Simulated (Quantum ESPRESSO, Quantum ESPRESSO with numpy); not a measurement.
# LuInN2 (invented, started as alpha-NaFeO2): band edges, effective masses and transport, part 8 of 8

Wanted: the gap, valleys, effective masses and constant-relaxation-time transport of LuInN2 (invented, started as alpha-NaFeO2).

Quantum ESPRESSO 7.5; DFT PBE, scalar-relativistic, plane waves, SSSP efficiency pseudopotentials.

So far. Step 6 (Bands along a path): On this path the gap is indirect, 1.20 eV, with the valence top at T and the conduction bottom at Γ. The least direct gap is 1.38 eV. Step 9 (Effective masses): The refined gap is 1.201 eV, 9 meV under the value on the ground-state mesh, which misses an extremum. Spin–orbit coupling is left out, and with these heavy atoms it can move the edges and change the masses.

### 10. Boltzmann transport at constant relaxation time (continued)

Rigid bands, constant relaxation time; rows that the mesh does not resolve are left out; y agrees with x. Transport, by row:

| T (K) | doping (cm^-3, + holes) | mu - E_VBM (eV) | S x (uV/K) | S z (uV/K) | sigma/tau x (1/(Ω m s)) | sigma/tau z (1/(Ω m s)) | kappa_e/tau x (W/(m K s)) | kappa_e/tau z (W/(m K s)) | S² sigma/tau x (W/(m K² s)) | S² sigma/tau z (W/(m K² s)) | R_H, B along z (cm³/C) | Lorenz number (1e-8 V²/K²) | conductivity mass (m_e) | minority/majority carriers | mean S with tau ~ 1/DOS (uV/K) |
| --- | --- | --- | --- | --- | --- | --- | --- | --- | --- | --- | --- | --- | --- | --- | --- |
| 300 | -1.00e21 | 2.342 | -25 | -23 | 4.86e19 | 6.26e19 | 3.82e14 | 4.73e14 | 3.03e10 | 3.32e10 | -0.00599 | 2.58 | 0.529 | 6.60e-41 | 33.6 |
| 300 | -3.00e20 | 1.948 | -12.7 | -13.1 | 2.59e19 | 3.02e19 | 1.79e14 | 2.22e14 | 4.17e9 | 5.17e9 | -0.0204 | 2.35 | 0.309 | 9.00e-34 | 0.3 |
| 300 | -1.00e20 | 1.628 | -20.5 | -24.8 | 1.19e19 | 1.38e19 | 8.45e13 | 9.89e13 | 5.00e9 | 8.45e9 | -0.0621 | 2.38 | 0.225 | 6.50e-28 | -4.6 |
| 300 | 1.00e17 | 0.1877 | 852.2 | 833.8 | 3.94e15 | 5.15e15 | 2.07e10 | 2.12e10 | 2.86e9 | 3.58e9 | 68.3 | 1.6 | 0.648 | 1.40e-16 | 820.3 |
| 300 | 1.00e18 | 0.1281 | 653.8 | 635.4 | 3.94e16 | 5.15e16 | 2.07e11 | 2.12e11 | 1.69e10 | 2.08e10 | 6.83 | 1.6 | 0.648 | 1.40e-18 | 621.9 |
| 300 | 3.00e18 | 0.0996 | 559.2 | 540.7 | 1.18e17 | 1.55e17 | 6.21e11 | 6.35e11 | 3.70e10 | 4.52e10 | 2.27 | 1.6 | 0.648 | 1.50e-19 | 527.3 |
| 300 | 1.00e19 | 0.0681 | 455.7 | 436.9 | 3.94e17 | 5.15e17 | 2.08e12 | 2.12e12 | 8.19e10 | 9.83e10 | 0.682 | 1.6 | 0.648 | 1.30e-20 | 423.9 |
| 300 | 3.00e19 | 0.0385 | 361.6 | 342.2 | 1.19e18 | 1.54e18 | 6.27e12 | 6.43e12 | 1.55e11 | 1.81e11 | 0.227 | 1.62 | 0.648 | 1.40e-21 | 330.1 |
| 300 | 1.00e20 | 0.0033 | 259.8 | 238.6 | 3.98e18 | 5.11e18 | 2.14e13 | 2.20e13 | 2.69e11 | 2.91e11 | 0.0678 | 1.65 | 0.646 | 1.10e-22 | 229 |
| 300 | 3.00e20 | -0.0371 | 170.2 | 146.1 | 1.23e19 | 1.49e19 | 6.85e13 | 6.98e13 | 3.55e11 | 3.17e11 | 0.0225 | 1.75 | 0.644 | 7.70e-24 | 140.5 |
| 300 | 1.00e21 | -0.1119 | 81.9 | 57.2 | 4.31e19 | 4.16e19 | 2.67e14 | 2.37e14 | 2.89e11 | 1.36e11 | 0.00674 | 2.01 | 0.661 | 1.30e-25 | 53.9 |
| 600 | -3.00e20 | 1.941 | -25.4 | -27.6 | 2.51e19 | 3.00e19 | 3.61e14 | 4.34e14 | 1.62e10 | 2.28e10 | -0.021 | 2.4 | 0.316 | 6.70e-17 | 3.1 |
| 600 | -1.00e20 | 1.62 | -48.7 | -48.5 | 1.16e19 | 1.36e19 | 1.61e14 | 1.89e14 | 2.76e10 | 3.19e10 | -0.0628 | 2.32 | 0.23 | 9.90e-14 | -13.5 |
| 600 | -3.00e19 | 1.401 | -94.6 | -93 | 4.19e18 | 4.98e18 | 5.40e13 | 6.41e13 | 3.75e10 | 4.30e10 | -0.21 | 2.15 | 0.19 | 2.30e-11 | -53.1 |
| 600 | -3.00e18 | 1.194 | -251.1 | -249.3 | 4.70e17 | 5.69e17 | 5.31e12 | 6.36e12 | 2.96e10 | 3.54e10 | -2.09 | 1.87 | 0.168 | 1.30e-8 | -200.6 |
| 600 | -1.00e18 | 1.129 | -341.7 | -339.8 | 1.58e17 | 1.92e17 | 1.76e12 | 2.10e12 | 1.85e10 | 2.22e10 | -6.28 | 1.84 | 0.166 | 1.30e-7 | -289.9 |
| 600 | -1.00e17 | 1.006 | -538.2 | -536.3 | 1.59e16 | 1.93e16 | 1.75e11 | 2.10e11 | 4.61e9 | 5.56e9 | -62.7 | 1.82 | 0.165 | 1.40e-5 | -485.6 |
| 600 | 1.00e17 | 0.4287 | 926.3 | 893.9 | 4.08e15 | 4.33e15 | 4.26e10 | 3.48e10 | 3.50e9 | 3.46e9 | 66.9 | 1.6 | 0.676 | 1.40e-5 | 871.4 |
| 600 | 1.00e18 | 0.3096 | 728 | 695.6 | 4.08e16 | 4.33e16 | 4.18e11 | 3.39e11 | 2.16e10 | 2.09e10 | 6.7 | 1.57 | 0.677 | 1.40e-7 | 684.4 |
| 600 | 3.00e18 | 0.2527 | 633.4 | 600.9 | 1.22e17 | 1.30e17 | 1.25e12 | 1.02e12 | 4.91e10 | 4.69e10 | 2.23 | 1.57 | 0.677 | 1.60e-8 | 589.9 |
| 600 | 1.00e19 | 0.1902 | 529.7 | 497.2 | 4.08e17 | 4.32e17 | 4.19e12 | 3.39e12 | 1.15e11 | 1.07e11 | 0.669 | 1.57 | 0.677 | 1.40e-9 | 486.2 |
| 600 | 3.00e19 | 0.1324 | 435.2 | 402.6 | 1.23e18 | 1.29e18 | 1.26e13 | 1.02e13 | 2.32e11 | 2.09e11 | 0.223 | 1.58 | 0.677 | 1.50e-10 | 391.6 |
| 600 | 1.00e20 | 0.0669 | 332 | 299.1 | 4.10e18 | 4.25e18 | 4.25e13 | 3.43e13 | 4.51e11 | 3.81e11 | 0.0668 | 1.6 | 0.679 | 1.30e-11 | 288.2 |
| 600 | 3.00e20 | 8.00e-4 | 239.1 | 205.7 | 1.23e19 | 1.23e19 | 1.32e14 | 1.06e14 | 7.05e11 | 5.20e11 | 0.0222 | 1.67 | 0.686 | 1.20e-12 | 194.5 |
| 600 | 1.00e21 | -0.0939 | 143.5 | 110.2 | 4.09e19 | 3.52e19 | 4.84e14 | 3.73e14 | 8.42e11 | 4.28e11 | 0.00657 | 1.91 | 0.722 | 5.80e-14 | 94.4 |
| 900 | -3.00e20 | 1.926 | -40.8 | -43.6 | 2.46e19 | 2.94e19 | 5.40e14 | 6.49e14 | 4.09e10 | 5.60e10 | -0.0213 | 2.45 | 0.323 | 4.10e-11 | 5.2 |
| 900 | -1.00e20 | 1.606 | -72.3 | -72.4 | 1.13e19 | 1.32e19 | 2.23e14 | 2.65e14 | 5.89e10 | 6.92e10 | -0.0635 | 2.21 | 0.237 | 7.50e-9 | -24.5 |
| 900 | -3.00e19 | 1.378 | -133 | -131.4 | 4.01e18 | 4.75e18 | 7.29e13 | 8.66e13 | 7.09e10 | 8.21e10 | -0.211 | 2.02 | 0.199 | 4.70e-7 | -80.4 |
| 900 | -1.00e19 | 1.243 | -209.1 | -207.2 | 1.43e18 | 1.71e18 | 2.45e13 | 2.91e13 | 6.25e10 | 7.33e10 | -0.633 | 1.9 | 0.185 | 8.20e-6 | -153.4 |
| 900 | -3.00e18 | 1.13 | -305.1 | -303.1 | 4.41e17 | 5.29e17 | 7.35e12 | 8.73e12 | 4.10e10 | 4.86e10 | -2.11 | 1.85 | 0.18 | 1.20e-4 | -248.1 |
| 900 | -1.00e18 | 1.039 | -396.9 | -394.9 | 1.48e17 | 1.78e17 | 2.56e12 | 3.01e12 | 2.34e10 | 2.78e10 | -6.32 | 1.9 | 0.178 | 0.0011 | -339.9 |
| 900 | -1.00e17 | 0.8652 | -542.7 | -551.9 | 1.69e16 | 2.01e16 | 1.41e12 | 1.31e12 | 4.96e9 | 6.14e9 | -54.1 | 8.5 | - | 0.096 | -527.9 |
| 900 | 1.00e17 | 0.6832 | 500.7 | 373 | 5.94e15 | 5.83e15 | 3.32e12 | 3.49e12 | 1.49e9 | 8.12e8 | -10.4 | 63.5 | - | 0.096 | -682 |
| 900 | 1.00e18 | 0.5124 | 770.7 | 733.5 | 3.96e16 | 3.58e16 | 1.12e12 | 1.05e12 | 2.35e10 | 1.93e10 | 6.37 | 3.18 | 0.736 | 0.0012 | 257.8 |
| 900 | 3.00e18 | 0.4272 | 683 | 647.9 | 1.18e17 | 1.07e17 | 2.06e12 | 1.66e12 | 5.52e10 | 4.48e10 | 2.17 | 1.88 | 0.739 | 1.30e-4 | 560.1 |
| 900 | 1.00e19 | 0.3336 | 580.1 | 545.3 | 3.94e17 | 3.55e17 | 6.39e12 | 4.97e12 | 1.33e11 | 1.05e11 | 0.654 | 1.73 | 0.74 | 1.20e-5 | 516.1 |
| 900 | 3.00e19 | 0.2476 | 485.7 | 450.9 | 1.18e18 | 1.06e18 | 1.91e13 | 1.48e13 | 2.79e11 | 2.16e11 | 0.218 | 1.72 | 0.741 | 1.30e-6 | 426.8 |
| 900 | 1.00e20 | 0.1517 | 382.6 | 347.9 | 3.93e18 | 3.50e18 | 6.39e13 | 4.95e13 | 5.75e11 | 4.23e11 | 0.0653 | 1.73 | 0.744 | 1.10e-7 | 323.8 |
| 900 | 3.00e20 | 0.0592 | 289.7 | 255.5 | 1.18e19 | 1.02e19 | 1.94e14 | 1.51e14 | 9.86e11 | 6.62e11 | 0.0217 | 1.78 | 0.754 | 1.10e-8 | 229.7 |
| 900 | 1.00e21 | -0.0589 | 193.3 | 161.8 | 3.83e19 | 3.01e19 | 6.72e14 | 5.18e14 | 1.43e12 | 7.89e11 | 0.0064 | 1.94 | 0.792 | 7.40e-10 | 128.7 |

Mean of the diagonal. Seebeck coefficient against p-type doping:

| p-type doping (cm^-3) | 300 K (μV/K) | 600 K (μV/K) | 900 K (μV/K) |
| --- | --- | --- | --- |
| 1.0e17 | 846 | 916 | 458 |
| 1.0e18 | 648 | 717 | 758 |
| 3.0e18 | 553 | 623 | 671 |
| 1.0e19 | 449 | 519 | 568 |
| 3.0e19 | 355 | 424 | 474 |
| 1.0e20 | 253 | 321 | 371 |
| 3.0e20 | 162 | 228 | 278 |
| 1.0e21 | 73.7 | 132 | 183 |

The density of states by energy, zero at the valence-band maximum; read off at these points:

| energy (eV) | density of states (states/eV/cell) |
| --- | --- |
| -1.50 | 1.39 |
| -1.40 | 2.16 |
| -1.30 | 3.74 |
| -1.20 | 4.77 |
| -1.18 | 4.86 |
| -1.10 | 4.46 |
| -1.00 | 3.68 |
| -0.90 | 2.94 |
| -0.80 | 3.15 |
| -0.76 | 3.31 |
| -0.70 | 3.25 |
| -0.60 | 3.14 |
| -0.50 | 2.80 |
| -0.40 | 2.39 |
| -0.30 | 1.35 |
| -0.20 | 0.783 |
| -0.10 | 0.563 |
| 0.00 | 0.017 |
| 0.10 | 0 |
| 0.20 | 0 |
| 0.30 | 0 |
| 0.40 | 0 |
| 0.50 | 0 |
| 0.60 | 0 |
| 0.70 | 0 |
| 0.80 | 0 |
| 0.90 | 0 |
| 1.00 | 0 |
| 1.10 | 0 |
| 1.20 | 0.00100 |
| 1.30 | 0.006 |
| 1.40 | 0.0130 |
| 1.50 | 0.023 |
| 1.60 | 0.022 |
| 1.70 | 0.0350 |
| 1.80 | 0.023 |
| 1.90 | 0.0350 |
| 2.00 | 0.046 |
| 2.10 | 0.063 |
| 2.20 | 0.092 |
| 2.30 | 0.190 |
| 2.40 | 0.349 |
| 2.50 | 0.523 |
| 2.60 | 0.791 |
| 2.70 | 1.09 |

The hot, lightly doped rows show conduction by both carriers. Its onset is set by the gap, which a semilocal level does not get right.

Settings: bands on 12×12×12 points, 1083 star functions (5 a point), sums on 81×81×81; no shift of the gap.

The thermal density-of-states mass of electrons, 0.15 mₑ, agrees with 0.14 mₑ from the curvature and the valley count.

### 11. Summary of results

```json
{
  "gap": "1.201 eV, indirect",
  "valence-band maximum": "T",
  "conduction-band minimum": "Γ",
  "electron masses (mₑ)": "0.122, 0.145, 0.145",
  "hole masses along [100], from the top branch down (mₑ)": "0.667, 0.189",
  "hole masses along [001], from the top branch down (mₑ)": "1.71, 1.71",
  "Seebeck coefficient at 300 K, p-type 1e19 cm⁻³ (x, y, z)": "456, 456, 437 µV/K"
}
```

**Reading.** LuInN2 (invented, started as alpha-NaFeO2) has an indirect gap of 1.20 eV at this level, from T to Γ, with conductivity masses of 0.14 mₑ (from the curvature) for electrons and 0.65 mₑ (thermal average) for holes. The valence top is 2-fold degenerate, so holes have several branches whose masses depend on direction. At 1e20 cm⁻³ and 300 K the power factor over τ is larger for holes, by a factor of 45; equal relaxation times are assumed, which favours heavy bands. Between 1e17 and 1e18 cm⁻³ the Seebeck coefficient of holes falls by 198 µV/K, the (k/e) ln 10 = 198 µV/K a decade of a non-degenerate gas. Semilocal functionals usually give gaps that are too small, and light masses that are too light along with them. Spin–orbit coupling is left out, which can shift and split bands of the heavier elements. The structure was built on a prototype and is not known to exist; its stability against other structures was not tested.

Measured cost of this study's runs, whether or not they are used above (Quantum ESPRESSO's pw.x, PBE, LuInN2, 4 atoms, cutoff 60 Ry), all on 4 MPI ranks of Intel Xeon 6975P-C (Granite Rapids), shared host:

| run | k-mesh | dense mesh | runs | wall time |
| --- | --- | --- | --- | --- |
| SCF | 6×6×6 | – | 1 | 24 s |
| cell relaxation | 9×9×9 | – | 1 | 13 min |
| SCF | 9×9×9 | – | 1 | 68 s |
| states at fixed density | 12×12×12 | 12×12×12 | 1 | 87 s |
| bands at fixed density | – | – | 4 | 9.6 to 64 s each |

Each time is that of one step. Some steps read the files of earlier runs, which need not all be listed here.

[Launcher and loader lines and one remark on files are left out of these logs.]

[Logs are printed without paths, hosts, clocks, repeated set-up lines and the standing remarks that a program may print on its own settings, such as how far it seeks lower states.]

[Hosts, paths, dates, database ids (printed as entryN), source tags and the programs' standing remarks are cut or masked in the printed files.]
